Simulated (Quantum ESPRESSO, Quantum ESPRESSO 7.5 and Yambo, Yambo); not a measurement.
## Excitons of HfS2 (1T monolayer): kernels and approximations

Wanted: excitons and ε₂ of HfS2 (1T monolayer), with cost.

Program: Quantum ESPRESSO 7.5 and Yambo 5.3.0. Level of theory: PBE and many-body steps on it, plane waves. Results are calculated unless marked as measured.

## Step 1: The structure

The cell holds 3 atoms: 1 Hf and 2 S. Its edges and angles: a = 3.650 Å, b = 3.650 Å, c = 16.000 Å, α = 90.0°, β = 90.0°, γ = 120.0°. Vacuum lies along c.

As a file:

```cif
data_structure
_symmetry_space_group_name_H-M 'P 1'
_symmetry_Int_Tables_number 1
_cell_length_a 3.6503
_cell_length_b 3.6503
_cell_length_c 16.0000
_cell_angle_alpha 90.000
_cell_angle_beta 90.000
_cell_angle_gamma 120.000
_cell_volume 184.64
loop_
_atom_site_label
_atom_site_type_symbol
_atom_site_fract_x
_atom_site_fract_y
_atom_site_fract_z
_atom_site_occupancy
Hf1 Hf 0.00000 0.00000 0.50000 1
S2 S 0.33333 0.66667 0.59032 1
S3 S 0.66667 0.33333 0.40968 1
```

The structure was relaxed with PBE. The runs that relaxed it are not among those shown. Spin-orbit coupling is left out unless a step names it.

## Step 2: Empty states on the mesh, 6×6×1 mesh, 138 bands

This step: Quantum ESPRESSO 7.5; DFT, PBE, plane waves, norm-conserving pseudopotentials.

The sums over transitions need many empty states on a uniform mesh; this step solves for them.

pw.in reads:

```
&control
  calculation = 'nscf'
  prefix = 'x'
  outdir = 'o'
  pseudo_dir = 'pseudo'
/
&system
  ibrav = 0
  nat = 3
  ntyp = 2
  ecutwfc = 50.0
  nbnd = 138
  force_symmorphic = .true.
/
&electrons
  conv_thr = 1e-9
  electron_maxstep = 80
  diago_full_acc = .true.
  diago_thr_init = 5e-6
/
ATOMIC_SPECIES
  Hf 178.49 Hf.upf
  S 32.06 S.upf
CELL_PARAMETERS angstrom
  3.6503445249 -0.0000000002 0.0000000000
  -1.8251722622 3.1612910912 0.0000000000
  0.0000000000 0.0000000000 16.0000000000
ATOMIC_POSITIONS crystal
  Hf 0.0000000000 0.0000000000 0.5000000000
  S 0.3333333333 0.6666666667 0.5903232012
  S 0.6666666667 0.3333333333 0.4096767988
K_POINTS automatic
  6 6 1 0 0 0
```

On the command line:

```console
$ OMP_NUM_THREADS=1 mpirun -n 8 pw.x -nk 4 -in pw.in > pw.out
```

What it wrote:

```text
Program PWSCF v.7.5 starts

     This program is part of the open-source Quantum ESPRESSO suite
     for quantum simulation of materials; please cite
         "P. Giannozzi et al., J. Phys.:Condens. Matter 21 395502 (2009);
         "P. Giannozzi et al., J. Phys.:Condens. Matter 29 465901 (2017);
         "P. Giannozzi et al., J. Chem. Phys. 152 154105 (2020);
     in publications or presentations arising from this work. More details at

     Atomic positions and unit cell read from directory:
     o/x.save/

     Message from routine setup:
[...]
k = 0.0000 0.3849 0.0000 (  7430 PWs)   bands (ev):

[...]
26.8067  27.5049  27.5759  27.7129  27.9133  28.4380  28.8739  29.1191
     [... 6 further rows ...]
    41.1662  41.3503  41.4084  41.5992  42.5026  42.5553  42.8182  42.8248
    43.5398  43.6189

          k =-0.0000-0.5774 0.0000 (  7426 PWs)   bands (ev):

     [... further k-points ...]

     highest occupied, lowest unoccupied level (ev):    -1.4963   -0.1634

     XML data file, pseudopotentials, collected wavefunctions

=------------------------------------------------------------------------------=
   JOB DONE.
=------------------------------------------------------------------------------=
```

Elapsed: 11 s, on 8 MPI ranks of Arm Neoverse V1, shared host; peak memory 0.75 GiB.

Numbers from this step:

- gap: 1.333 eV
- k of the valence top: 0, 0, 0
- k of the conduction bottom: 0, -0.5, 0
- least direct gap: 2.101 eV
- k points computed: 7
- lowest point of the top converged band, above the valence top: 43.98 eV

On this mesh the gap is 1.333 eV.

The density comes from a self-consistent run that is not shown.

## Step 3: Conversion and set-up

This step: Yambo 5.3.0; conversion and set-up on PBE, plane waves, norm-conserving pseudopotentials.

The states are converted to the many-body program's format and the q mesh is built.

On the command line:

```console
$ (cd o/x.save; p2y > p2y.log; mv SAVE ../..); yambo > setup.log
```

What it wrote:

```text
 Yambo, version 5.3.0

 [02] CORE Variables Setup
 =========================

  [02.01] Unit cells
  ==================

  Cell kind             :  HCP
  Atoms in the cell     :  Hf  S
  number of Hf atoms    :  1
  number of S  atoms    :  2

  List of atomic masses
  Mass of Hf    :  178.4900
  Mass of S     :  32.06000

  List of atomic coordinates    : [cc]
  Hf1       :   0.00000   0.00000  15.11781  order 1
  S1       : -0.29953E-10   3.9826       17.849      order 2
  S2       :   3.44908   1.99132  12.38683  order 3

[...]
BZ  Q-points                                      :   36

 K/Q-points units:
 rlu = crystal or reduced units; cc = cartesian coordinates; iku = interal k-units

 Q [1]          [rlu]:  0.000000  0.000000  0.000000
 Q [2]          [rlu]:  0.92093E-17  0.16667       0.0000
 Q [3]          [rlu]:  0.18419E-16  0.33333       0.0000
 Q [4]          [rlu]: -0.27628E-16 -0.50000       0.0000
 Q [5]          [rlu]:  0.166667  0.166667  0.000000
 Q [6]          [rlu]:  0.166667  0.333333  0.000000
 Q [7]          [rlu]:  0.333333  0.333333  0.000000

  [03.01] X indexes
  =================

   [03.01.01] Sigma indexes
   ========================

 [06] Game Over & Game summary
```

## Step 4: Screening and self-energy, 6×6×1 mesh, 138 bands, screening to 142.9 eV

Now the one-shot GW correction: screening in the RPA, then the self-energy of the levels asked for.

This step: G0W0 on PBE, plane waves, norm-conserving pseudopotentials.

gw1.in reads:

```
HF_and_locXC
gw0
dyson
ppa
em1d
rim_cut
rim_w
RandQpts= 3000000
RandGvec= 100 RL
CUTGeo= "slab z"
RandGvecW= 9 RL
EXXRLvcs= 50 Ry
VXCRLvcs= 200 Ry
Chimod= "HARTREE"
% BndsRnXp
 1 | 138 |
%
NGsBlkXp= 10.5 Ry
% LongDrXp
 1 | 1 | 0 |
%
% GbndRnge
 1 | 138 |
%
DysSolver= "n"
ExtendOut
PPAPntXp= 27.21138 eV
% QPkrange
 1 | 7 | 8 | 15 |
%
```

On the command line:

```console
$ OMP_NUM_THREADS=1 mpirun -n 8 yambo -F gw1.in -J gw1 -C gw1 > gw1.log
```

What it wrote:

```text
 Yambo, version 5.3.0

 [02] CORE Variables Setup
 =========================

  [... cell, symmetries and grids as in the set-up ...]

  [02.05] Energies & Occupations
  ==============================

  [X] === General ===
  [X] Electronic Temperature                        :  0.000000  0.000000 [eV K]
  [X] Bosonic    Temperature                        :  0.000000  0.000000 [eV K]
  [X] Finite Temperature mode                       : no
  [X] El. density                                   :  0.12998E+24 [cm-3]
[...]
Sc bands terminator                              : no
  Sx RL components                                 :   7467

  QP @ state[ 1 ] K range                          :   1   7
  QP @ state[ 1 ] b range                          :   8  15
  GF energies kind                                 : Perdew, Burke & Ernzerhof(X)+Perdew, Burke & Ernzerhof(C)
  GF WF`s kind                                     : Perdew, Burke & Ernzerhof(X)+Perdew, Burke & Ernzerhof(C)
  Xs energies kind                                 : Perdew, Burke & Ernzerhof(X)+Perdew, Burke & Ernzerhof(C)
  Xs WF`s kind                                     : Perdew, Burke & Ernzerhof(X)+Perdew, Burke & Ernzerhof(C)

 [14] Game Over & Game summary
```

Numbers from this step:

```
G0W0 gap on the mesh                         : 2.978 eV
starting gap on the mesh                     : 1.333 eV
k of the valence top                         : 0, 0, 0
k of the conduction bottom                   : 0, -0.5, 0
least direct G0W0 gap on the computed points : 3.989 eV
```

The gap on the mesh goes from 1.33 eV to 2.98 eV, a correction of +1.65 eV.

The gap opens by 1.645 eV; the next steps shift the empty bands rigidly by 1.888 eV, the correction at the start's least direct gap.

## Step 5: Excitons

Light makes an electron and a hole together. The Bethe-Salpeter equation adds their screened attraction and their exchange, in a window of bands around the gap.

This step: Bethe-Salpeter equation on PBE with a scissors shift, plane waves, norm-conserving pseudopotentials.

bse2.in reads:

```
optics
bss
bse
em1s
dipoles
rim_cut
rim_w
RandQpts= 3000000
RandGvec= 100 RL
CUTGeo= "slab z"
RandGvecW= 9 RL
Chimod= "HARTREE"
BSKmod= "SEX"
BSEmod= "resonant"
BSSmod= "d"
BSENGexx= 30 Ry
BSENGBlk= 6 Ry
% BSEQptR
 1 | 1 |
%
% BSEBands
 7 | 18 |
%
% BEnRange
 0 | 9 | eV
%
% BDmRange
 0.1 | 0.1 | eV
%
BEnSteps= 181
% BLongDir
 1 | 0 | 0 |
%
% BndsRnXs
 1 | 70 |
%
NGsBlkXs= 6 Ry
% LongDrXs
 1 | 1 | 0 |
%
% KfnQP_E
 1.888 | 1.0 | 1.0 |
%
WRbsWF
```

On the command line:

```console
$ OMP_NUM_THREADS=1 mpirun -n 8 yambo -F bse2.in -J bse2 -C bse2 > bse2.log
```

What it wrote:

```text
 Yambo, version 5.3.0

 [02] CORE Variables Setup
 =========================

  [... cell, symmetries and grids as in the set-up ...]

  [02.05] Energies & Occupations
  ==============================

  [X] === General ===
  [X] Electronic Temperature                        :  0.000000  0.000000 [eV K]
  [X] Bosonic    Temperature                        :  0.000000  0.000000 [eV K]
  [X] Finite Temperature mode                       : no
  [X] El. density                                   :  0.12998E+24 [cm-3]
  [X] Fermi Level                                   : -1.496327 [eV]

  [X] === Gaps and Widths ===
  [X] Conduction Band Min                           :  1.332934 [eV]
  [X] Valence Band Max                              :  0.000000 [eV]
  [X] Filled Bands                                  :  12
  [X] Empty Bands                                   :   13  138
  [X] Direct Gap                                    :  2.101190 [eV]
  [X] Direct Gap localized at k                     :  1
  [X] Indirect Gap                                  :  1.332934 [eV]
  [X] Indirect Gap between kpts                     :   1   4
  [X] Last valence band width                       :  1.727532 [eV]
  [X] 1st conduction band width                     :  1.477326 [eV]

 [03] Transferred momenta grid and indexing
 ==========================================

 [BZ sampling] Q-grid is User defined and/or read from the database

 IBZ Q-points                                      :   7
 BZ  Q-points                                      :   36

 K/Q-points units:
 rlu = crystal or reduced units; cc = cartesian coordinates; iku = interal k-units

 Q [1]          [rlu]:  0.000000  0.000000  0.000000
 Q [2]          [rlu]:  0.92093E-17  0.16667       0.0000
 Q [3]          [rlu]:  0.18419E-16  0.33333       0.0000
 Q [4]          [rlu]: -0.27628E-16 -0.50000       0.0000
 Q [5]          [rlu]:  0.166667  0.166667  0.000000
 Q [6]          [rlu]:  0.166667  0.333333  0.000000
 Q [7]          [rlu]:  0.333333  0.333333  0.000000

  [03.01] X + BSE indexes
  =======================

   [03.01.01] Sigma indexes
   ========================

 [04] Coloumb potential Random Integration (RIM)
 ===============================================

 Performing RIM of v_slab

  [04.01] RIM initialization
  ==========================

  * Diagonal components only detected *

  8 x (sBL volume)        :  0.044240 [a.u.]
  sBZ random points       :  3000000
  Points outside the sBZ  :  24000829
  RL volume               :  0.199079 [a.u.]
  Integrated volume       :  0.199072 [a.u.]

  [04.02] RIM integrals
  =====================

  Gamma point sphere radius             :  0.041160 [a.u.]
  Points outside the sphere             :  2398884
  [Int_sBZ(q=0) 1/q^2]*(Vol_sBZ)^(-1/3) =:  7.559467
                                 should be <:  7.795600

  Summary of Coulomb integrals for non-metallic bands |Q|[au] RIM/Bare

  Q [1] 0.100000E-4 0.969710 * Q [2] 0.175293 1.032737
  Q [5] 0.303617 1.033899 * Q [3] 0.350587 1.028995
  Q [6] 0.463782 1.019143 * Q [4] 0.525880 1.015250
  Q [7] 0.607234 1.011641
  Non-periodic chartesian directions : none
  Optical renormalization            :  30.23562 [au]
  Polarizability dimension           : length

 [05] Coloumb potential CutOffslab
 =================================

 Cut directionsZ
 Slab Cutoff:Z
 Symmetry test passed : yes

 [06] External/Internal QP corrections
 =====================================

 [QP_apply] Action to be applied: USER defined scissor

  [06.01]  QP corrections report
  ==============================

  [K+QP] === General ===
  [K+QP] Electronic Temperature                     :  0.000000  0.000000 [eV K]
  [K+QP] Bosonic    Temperature                     :  0.000000  0.000000 [eV K]
  [K+QP] Finite Temperature mode                    : no
  [K+QP] El. density                                :  0.12998E+24 [cm-3]
  [K+QP] Fermi Level                                :  0.000000 [eV]

  [K+QP] === Gaps and Widths ===
[...]
[08] Static Dielectric Matrix
 =============================

 [SLK-Inversion]  Pools        :  2
 [SLK-Inversion]  BLACS grid   :  2  2

 [WR./bse2//ndb.em1s]------------------------------------------------------------
  Brillouin Zone Q/K grids (IBZ/BZ)                :    7   36    7   36
  RL vectors                                       :   9439 [WF]
  Coulomb cutoff potential                         : slab z
  Electronic Temperature                           :  0.000000 [K]
  Bosonic    Temperature                           :  0.000000 [K]
  Static diel. fun.  energies                      : Perdew, Burke & Ernzerhof(X)+Perdew, Burke & Ernzerhof(C)
  wavefunctions                                    : Perdew, Burke & Ernzerhof(X)+Perdew, Burke & Ernzerhof(C)
  Global Gauge                                     : length
  X matrix size                                    :   329
  X band range                                     :    1   70
  X e/h energy range                               : -1.000000 -1.000000 [eV]
  X Time ordering                                  : T
  X Hxc Kernel                                     : HARTREE
  X Drude frequency                                :  0.000000  0.000000
  X poles                                          :  100.0000 [o/o]
  RL vectors in the sum                            :   9439
  [r,Vnl] included                                 : yes
  Field direction                                  :  0.707107E-5  0.707107E-5   0.00000
  BZ energy Double Grid                            : no
  BZ energy DbGd points                            : 0
  BZ Q point size factor                           : -1.000000
  X Optical Averaged directions                    : none

 [09] Bethe Salpeter Equation driver
 ===================================

 [WARNING] Coulomb cutoff at q=0. Default/Suggested Lkind= bar

  [09.01] Bethe Salpeter Equation @q1
  ===================================

   [09.01.01] Transition pre-analysis @q1
   ======================================

   [09.01.02] Transition Groups build-up @q1
   =========================================

   [BSK] Transition groups (total):  28
   [BSK] Size (resonant):  1296
   [BSK]         (total):  1296
   [BSK] N. of matrices :  1

   [09.01.03] Loading Dipoles @q1
   ==============================

   [09.01.04] Independent Particles properties @q1
   ===============================================

   Optical renormalization       :  30.23562 [a.u.]
   Polarizability dimension      : length

   ==========================================================

   [BSE] Exchange components :   3413
   [BSE] Correlation components :   329  1559

    [09.01.05.01] RIM-W interpolation
    =================================

    [WARNING] RIM-W works only for 2D semiconductors with slab cutoff
    Found compatible q grid: 2D
    q_min[ 1 ]:  0.16667      0.54922E-11   0.0000     [rlu]
     0.166667  0.083333  0.000000 [iku]
    q_min[ 2 ]:  0.93501E-11  0.16667       0.0000     [rlu]
     0.19894E-10  0.16667       0.0000     [iku]
    G-vectors :   9
    G-vectors loaded:   63
    Number of interpolated frequencies:  1

    Evaluating coefficients q = 0

    [09.01.05.02] RIM-W integrals
    =============================

    8 x (sBL volume)        :  0.044240 [a.u.]
    sBZ random points       :  3000000
    Points outside the sBZ  :  24000829
    RL volume               :  0.199079 [a.u.]
    Integrated volume       :  0.199072 [a.u.]

    [09.01.05.03] RIM integrals
    ===========================

    Comparison between head Wc = W - v averages: < Wc > [au] RIM-W/RIM

     < -Wc [Q = 1] > 0.316173E-1 0.366640E-4 * < -Wc [Q = 2] > 0.004659 0.004473
     < -Wc [Q = 3] > 0.837827E-3 0.821027E-3 * < -Wc [Q = 4] > 0.286916E-3 0.283979E-3
     < -Wc [Q = 5] > 0.001220 0.001190 * < -Wc [Q = 6] > 0.403228E-3 0.398561E-3
     < -Wc [Q = 7] > 0.194100E-3 0.192802E-3

    Comparison between head Wc = W - v averages: < Wc > [au] RIM-W/RIM

     < -Wc [G = 1,G`=0] > 0.316173E-1 0.366640E-4 * < -Wc [G = 2,G`=0] >-0.002126 0.000000
     < -Wc [G = 3,G`=0] >-0.002126 0.000000 * < -Wc [G = 4,G`=0] > 0.516177E-4  0.00000
     < -Wc [G = 5,G`=0] > 0.515975E-4  0.00000 * < -Wc [G = 6,G`=0] > 0.113252E-3  0.00000
     < -Wc [G = 7,G`=0] > 0.113288E-3  0.00000 * < -Wc [G = 8,G`=0] >-0.332983E-4  0.00000
     < -Wc [G = 9,G`=0] >-0.333048E-4  0.00000

    [09.01.05.04] Screened interaction header I/O
    =============================================

    [09.01.05.05] Main kernel loop
    ==============================

    [09.01.05.06] Wave-Function Phases
    ==================================

    [BSE] WF phases found       :  73.80952 [o/o]

   [09.01.06] BSE solver(s) @q1
   ============================

   [SLK-Digonalization]  Pools        :  2
   [SLK-Digonalization]  BLACS grid   :  2  2

   [09.01.07] Diago Solver @q1
   ===========================

 [12] Game Over & Game summary
```

This step gave:

| Quantity | Value |
| --- | --- |
| transitions in the window | 1296 |
| direct gap of the transition levels | 3.989 eV |
| lowest state | 2.947 eV |
| first strong exciton (over a fiftieth of the strongest listed) | 2.986 eV |
| binding of the lowest state below the direct gap | 1.042 eV |

The lowest state lies at 2.947 eV, 1.042 eV under the direct gap.

Lines within 3 meV are set at the lowest of them, and the highest group, which the list may cut short, is left out. Lines of the exciton spectrum (strongest = 100):

```tsv
position (eV)	lines merged	strength, relative
2.947	1	0.0
2.986	2	57
2.996	1	0.0
3.095	2	4.5
3.179	2	0.2
3.185	1	0.3
3.201	1	0.0
3.206	2	100
3.316	3	0.3
3.351	1	0.0
3.368	3	0.0
3.390	3	0.0
3.400	1	0.0
```

The Im polarisability of the sheet has structure finer than the step of the table below, so its rows give means over 0.25 eV, whole bins alone (the curve runs from 0 to 9 eV). Peaks (eV: height): BSE 3.200: 42.8, 6.150: 22.3, 7.400: 11.7; no electron-hole interaction 4.400: 43.7, 7.250: 13.2, 8.550: 12.0.

Sheet polarisability (bohr); field along x; broadening 0.1 eV; transition window only. Limits: finite bands, cutoff and mesh; no spin-orbit coupling; exciton not shown settled in the k mesh. The Im polarisability of the sheet by photon energy; means over each step:

```tsv
photon energy (eV)	BSE	no electron-hole interaction
0.25	0.108	0.0580
0.50	0.127	0.0648
0.75	0.152	0.0729
1.00	0.185	0.0828
1.25	0.231	0.0950
1.50	0.299	0.110
1.75	0.407	0.130
2.00	0.592	0.156
2.25	0.959	0.192
2.50	1.90	0.243
2.75	6.28	0.320
3.00	25.1	0.447
3.25	32.7	0.681
3.50	12.4	1.22
3.75	4.15	3.40
4.00	2.79	11.5
4.25	2.23	24.0
4.50	1.28	28.9
4.75	1.73	7.50
5.00	2.97	3.63
5.25	4.73	3.53
5.50	7.60	1.67
5.75	5.44	1.88
6.00	11.4	3.18
6.25	15.5	3.65
6.50	7.21	6.09
6.75	5.34	3.83
7.00	8.74	5.49
7.25	6.57	11.5
7.50	8.60	7.73
7.75	3.71	4.84
8.00	3.14	9.57
8.25	3.64	7.11
8.50	3.92	10.8
8.75	2.29	6.71
```

[end of part 1 of 4]

[Paths, hosts, dates, memory and timing lines, banners, echoed tables and standing remarks are left out of the program output.]

[Logs are printed without paths, hosts, clocks, repeated set-up lines and the standing remarks that a program may print on its own settings, such as how far it seeks lower states.]

[Runs of the session that timed out or met a known fault of the program may be left out.]

[Hosts, paths, dates, database ids (printed as entryN), source tags and the programs' standing remarks are cut or masked in the printed files.]
